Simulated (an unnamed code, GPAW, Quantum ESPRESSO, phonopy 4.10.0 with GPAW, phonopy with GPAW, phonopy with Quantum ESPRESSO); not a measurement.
# AlBiTe3 (Pm-3m): converging finite-displacement phonons, part 3 of 3

Which setting is enough for the force constants of AlBiTe3 (Pm-3m)?

Quantum ESPRESSO 7.5; DFT LDA, scalar-relativistic, plane waves, JTH PAW pseudopotentials (first level; the others are named where they enter).

So far, highest optical zone-centre mode (no LO-TO term) (cm⁻¹): step 5 (force constants by phonopy, Quantum ESPRESSO LDA (own cell)) 308; step 7 (force constants by phonopy, k mesh 11×11×11, LDA, phonopy 4.10.0 with GPAW) 384; step 10 (from forces to phonons, k mesh 3×3×3, LDA, phonopy 4.10.0 with GPAW) 379; step 13 (from forces to phonons, k mesh 4×4×4, LDA, phonopy 4.10.0 with GPAW) 382; step 16 (from forces to phonons, k mesh 6×6×6, LDA, phonopy 4.10.0 with GPAW) 384.

The structure was built from a prototype and need not be the compound's stable phase.

### Step 18. Forces on displaced atoms, k mesh 8×8×8

Level of this step: DFT LDA, scalar-relativistic, numerical atomic orbitals (sz(dzp)), GPAW PAW setups (GPAW).

File forces.py:

```python
import os
import numpy as np
from ase.io import read, write
from gpaw import GPAW, FermiDirac
from glob import glob
from ase.parallel import parprint, world

def calculator(label):
    return GPAW(mode='lcao', basis='sz(dzp)', h=0.14, xc='LDA', kpts={'size': (8, 8, 8), 'gamma': True},
                occupations=FermiDirac(0.1), convergence={'density': 1e-7}, maxiter=200, txt=label + '.txt')

forces = []
for name in sorted(glob('POSCAR-*')):
    atoms = read(name, format='vasp')
    atoms.calc = calculator(name.replace('POSCAR', 'disp'))
    forces.append(atoms.get_forces())
    parprint(name, 'energy', round(atoms.get_potential_energy(), 6), 'eV  largest force', round(float(abs(forces[-1]).max()), 5), 'eV/A', flush=True)
if world.rank == 0:
    np.save('forces.npy', np.array(forces))
```

File POSCAR:

```
Bi Al Te
 1.0000000000000000
     5.2160077999999999    0.0000000000000000    0.0000000000000000
     0.0000000000000000    5.2160077999999999    0.0000000000000000
     0.0000000000000000    0.0000000000000000    5.2160077999999999
 Bi  Al  Te 
   1   1   3
Direct
  0.0000000000000000  0.0000000000000000  0.0000000000000000
  0.5000000000000000  0.5000000000000000  0.5000000000000000
  0.5000000000000000  0.5000000000000000  0.0000000000000000
  0.5000000000000000  0.0000000000000000  0.5000000000000000
  0.0000000000000000  0.5000000000000000  0.5000000000000000
```

File displace.py:

```python
import phonopy
from phonopy.interface.calculator import read_crystal_structure, write_supercells_with_displacements

cell, info = read_crystal_structure('POSCAR', interface_mode='vasp')
ph = phonopy.Phonopy(cell, supercell_matrix=[1, 1, 1], primitive_matrix='P')
ph.generate_displacements(distance=0.02)
write_supercells_with_displacements('vasp', ph.supercell, ph.supercells_with_displacements)
ph.save('phonopy_disp.yaml')
print(len(ph.supercells_with_displacements), 'displaced supercells of', len(ph.supercell), 'atoms')
```

On the command line:

```console
$ python displace.py
$ mpirun -n 4 gpaw python forces.py
```

Log:

```text
POSCAR-001 energy -15.224904 eV  largest force 0.03651 eV/A
POSCAR-002 energy -15.222422 eV  largest force 0.28338 eV/A
POSCAR-003 energy -15.222738 eV  largest force 0.26784 eV/A
```

The largest force components lie between 0.037 and 0.28 eV/Å.

### Step 19. From forces to phonons, k mesh 8×8×8

File phonons.py:

```python
import numpy as np
import phonopy

ph = phonopy.load('phonopy_disp.yaml', produce_fc=False, is_nac=False)
f = np.load('forces.npy')
ph.forces = f - f.mean(axis=1, keepdims=True)
ph.produce_force_constants()
ph.symmetrize_force_constants()
ph.run_qpoints([[0, 0, 0]])
print('THz', np.round(ph.qpoints.frequencies[0], 3))
ph.set_irreps([0, 0, 0], degeneracy_tolerance=0.05)
ph.show_irreps()
```

On the command line:

```console
$ python phonons.py
```

Log:

```text
THz [-2.338 -2.338 -2.338 -1.684 -1.684 -1.684 -0.524 -0.524 -0.524 -0.
 -0.     0.    11.518 11.518 11.518]

-------------------------------
  Irreducible representations
-------------------------------
q-point: [0. 0. 0.]
Point group: m-3m
Point group at q-point: m-3m

Original rotation matrices:

     1         2         3         4         5         6
 --------  --------  --------  --------  --------  --------
  1  0  0  -1  0  0   0 -1  0   0  1  0  -1  0  0   1  0  0
  0  1  0   0 -1  0   1  0  0  -1  0  0   0 -1  0   0  1  0
  0  0  1   0  0 -1   0  0  1   0  0 -1   0  0  1   0  0 -1

     7         8         9        10        11        12
 --------  --------  --------  --------  --------  --------
[...]
13        14        15        16        17        18
 --------  --------  --------  --------  --------  --------
[...]
37        38        39        40        41        42
[...]
43        44        45        46        47        48
[...]
Transformation matrix:

 1.000  0.000  0.000
 0.000  1.000  0.000
[...]
C2        sgd       C3        S6        C4        S4
[...]
C3        S6        C2        sgd       C3        S6
[...]
C4        S4        C3        S6        C4        S4
[...]
C3        S6        C2        sgd       C3        S6
 --------  --------  --------  --------  --------  --------
[...]
C2        sgd       C3        S6        C4        S4
 --------  --------  --------  --------  --------  --------
[...]
0  0 -1   0  0  1   0  0 -1   0  0  1   0  0 -1   0  0  1
  0 -1  0   0  1  0  -1  0  0   1  0  0   0  1  0   0 -1  0

Character table:

  1 (  -2.338): T1u
    ( 3,   0.0) ( 3, 180.0) ( 1,   0.0) ( 1, 180.0) ( 1, 180.0) ( 1,   0.0)
    ( 1,   0.0) ( 1, 180.0) ( 1, 180.0) ( 1,   0.0) ( 1, 180.0) ( 1,   0.0)
    ( 1, 180.0) ( 1,   0.0) ( 1, 180.0) ( 1,   0.0) ( 0,   0.0) ( 0,   0.0)
[...]
4 (  -1.684): T2u
[...]
7 (  -0.524): T1u
[...]
10 (  -0.000): T1u
[...]
13 (  11.518): T1u
[...]
( 0,   0.0) ( 0,   0.0) ( 1, 180.0) ( 1,   0.0) ( 0,   0.0) ( 0,   0.0)
    ( 1, 180.0) ( 1,   0.0) ( 0,   0.0) ( 0,   0.0) ( 1,   0.0) ( 1, 180.0)
```

The highest optical mode goes from 308 cm⁻¹ in the first run to 384 cm⁻¹ in the same cell.

### Step 20. The two compared: Quantum ESPRESSO LDA JTH PAW 40 (own cell) and GPAW LDA sz(dzp), k 8x8x8

Worked out from the results:

```yaml
root_mean_square_difference: 41.11 cm⁻¹
largest_difference: 75.95 cm⁻¹
```

Optical modes, paired by symmetry label. Frequencies side by side, by row:

```csv
q (reciprocal lattice),mode,Quantum ESPRESSO LDA JTH PAW 40 (own cell) (cm⁻¹),"GPAW LDA sz(dzp), k 8x8x8 (cm⁻¹)"
0 0 0,1,-72.73,-77.99
0 0 0,2,-72.73,-77.99
0 0 0,3,-72.73,-77.99
0 0 0,4,-56.18,-56.17
0 0 0,5,-56.18,-56.17
0 0 0,6,-56.18,-56.17
0 0 0,10,13.54,-17.49
0 0 0,11,13.54,-17.49
0 0 0,12,13.54,-17.49
0 0 0,13,308.2,384.2
0 0 0,14,308.2,384.2
0 0 0,15,308.2,384.2
```

The largest difference on the solved modes is 76.0 cm⁻¹, 25 % of the first level's highest frequency, on a mode that goes from 308 to 384 cm⁻¹.

### Step 21. All levels side by side

Results are set side by side.

Optical modes at the zone centre, no LO-TO term. Levels:

```csv
level,volume (Å³/atom),highest (cm⁻¹),median (cm⁻¹),lowest optical (cm⁻¹),imaginary modes
Quantum ESPRESSO LDA JTH PAW 40 (own cell),28.38,308.2,-21.3,-72.7,6
"GPAW LDA sz(dzp), k 11x11x11",28.38,384,-38.8,-77.8,9
"GPAW LDA sz(dzp), k 3x3x3",28.38,379.5,-66.9,-129.3,9
"GPAW LDA sz(dzp), k 4x4x4",28.38,381.9,-40.2,-84.7,9
"GPAW LDA sz(dzp), k 6x6x6",28.38,384.2,-43.9,-77.8,9
"GPAW LDA sz(dzp), k 8x8x8",28.38,384.2,-36.8,-78,9
```

The highest mode spans 308.2 to 384.2 cm⁻¹ over the rows.

### Step 22. Summary of results

| Item | Value |
| --- | --- |
| space group after relaxation | Pm-3m |
| highest and lowest optical mode, Quantum ESPRESSO LDA JTH PAW 40 (own cell) | 308 and -73 cm⁻¹ |
| highest and lowest optical mode, GPAW LDA sz(dzp), k 11x11x11 | 384 and -78 cm⁻¹ |
| highest and lowest optical mode, GPAW LDA sz(dzp), k 3x3x3 | 380 and -129 cm⁻¹ |
| highest and lowest optical mode, GPAW LDA sz(dzp), k 4x4x4 | 382 and -85 cm⁻¹ |
| highest and lowest optical mode, GPAW LDA sz(dzp), k 6x6x6 | 384 and -78 cm⁻¹ |
| highest and lowest optical mode, GPAW LDA sz(dzp), k 8x8x8 | 384 and -78 cm⁻¹ |
| highest optical zone-centre mode (no LO-TO term) (first level) | 308.2 cm⁻¹ |

In words: Beside k 11x11x11, k 8x8x8 holds all modes within the tolerance of 3 cm⁻¹, while k 3x3x3 moves one by 70.4 cm⁻¹. Against the plane-wave reference k 11x11x11 misses by 13 % of its highest frequency (root mean square), an offset that the series doesn't resolve (program, basis, potentials). With Quantum ESPRESSO LDA the optical modes of AlBiTe3 at the zone centre run from 73i to 308 cm⁻¹, so the structure is a saddle point at this level. Every level has imaginary modes at the zone centre, so this structure is a saddle point. All members share one cell. These are harmonic frequencies at zero temperature: anharmonic shifts and linewidths and thermal expansion are left out. Spin-orbit coupling is left out, which can matter for the heavy elements here. The functional closes or nearly closes the gap here, so the crystal was run with smearing as for a metal, whatever it is in nature. The unnamed code's run uses PAW files made for PBE under another functional. The structure is a hypothetical one, built on a prototype. The electrons are smeared by 0.1 eV in the forces, which acts like an electron temperature; in a metal or semimetal, modes can move by several per cent with it and with the k mesh.

[Host names and launcher messages were left out of these logs when they were recorded.]

[Logs are printed without paths, hosts, clocks, repeated set-up lines and the standing remarks that a program may print on its own settings, such as how far it seeks lower states.]

[Hosts, paths, dates, database ids (printed as entryN), source tags and the programs' standing remarks are cut or masked in the printed files.]
